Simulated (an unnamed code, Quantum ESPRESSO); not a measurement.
**AlP [001], zinc blende: uniaxial strain and lateral response**

The c axis is held at a set length while the cell relaxes sideways. How do the lateral strain and the stress follow? The strained cell has c along the load; unstrained it is a = 3.8662 Å, b = 3.8662 Å, c = 5.4676 Å, α = 90.00°, β = 90.00°, γ = 90.00°, with 4 atoms.

Calculated with Quantum ESPRESSO 7.5, PBEsol, GBRV 1.5 ultrasoft potentials, cutoff 680 eV, Fermi–Dirac smearing 0.02 eV, k-mesh 7×7×5, no spin polarisation, no spin-orbit coupling.

Relaxed positions at 0 %:

```
atom       x       y       z
   P  0.5000  0.0000  0.7500
   P  0.0000  0.5000  0.2500
  Al  0.0000  0.0000  0.0000
  Al  0.5000  0.5000  0.5000
```

```csv
ε_c (%),a (Å),c (Å),ε_a (%),"σ (GPa, tension positive)"
−3,3.9074,5.3036,1.065,−2.27
−2,3.8934,5.3583,0.704,−1.55
−1,3.8798,5.4130,0.352,−0.78
0,3.8662,5.4676,0.000,0.02
2,3.8410,5.5770,−0.652,1.79
3,3.8288,5.6317,−0.968,2.73
```

**Question.** Fit both responses and give the free strain and the stress at +1 %, a row left out above.

Least squares with y = y0 + y1 ε + y2 ε² (ε in %) gives ε_a = 0.005 + (−0.3390) ε + (0.0050) ε² and σ = 0.03 + (0.834) ε + (0.023) ε² GPa. The linear terms put the ratio of free to applied strain at −0.339 and the Young modulus at 83 GPa.

At +1 % the free strain comes out as −0.329 %. The run itself gives −0.326 %, so the estimate misses by 0.003 %; the fitted rows themselves lie up to 0.005 % off the law.

The stress comes out as 0.88 GPa. The run itself gives 0.89 GPa, so the estimate misses by 0.01 GPa, a rounding's worth.

Along a cube axis ν = C12/(C11 + C12) and Y = (C11 − C12)(C11 + 2C12)/(C11 + C12), so C11 = Y(1 − ν)/[(1 + ν)(1 − 2ν)] = 128 GPa and C12 = 66 GPa.

The positive ε² term means that the crystal stiffens in tension.

The same fit over all rows at other levels or in other programs gives the strain ratio = −0.340 with PBEsol (unnamed code).

Wall times in the study that this comes from, which may hold more runs than are used here (PBEsol, AlP), on shared hosts:

| program | run | atoms | k-mesh | cutoff | hardware | runs | wall time |
| --- | --- | --- | --- | --- | --- | --- | --- |
| unnamed code | cell relaxation | 2 | 9×9×9 | 600 eV | 4 threads of Arm Neoverse V2 | 1 | 2.2 s |
| unnamed code | cell relaxation and bands | 4 | 7×7×5 | 600 eV | 4 threads of Arm Neoverse V2 | 7 | 5.3 to 7.5 s each |

[Logs are printed without paths, hosts, clocks, repeated set-up lines and the standing remarks that a program may print on its own settings, such as how far it seeks lower states.]
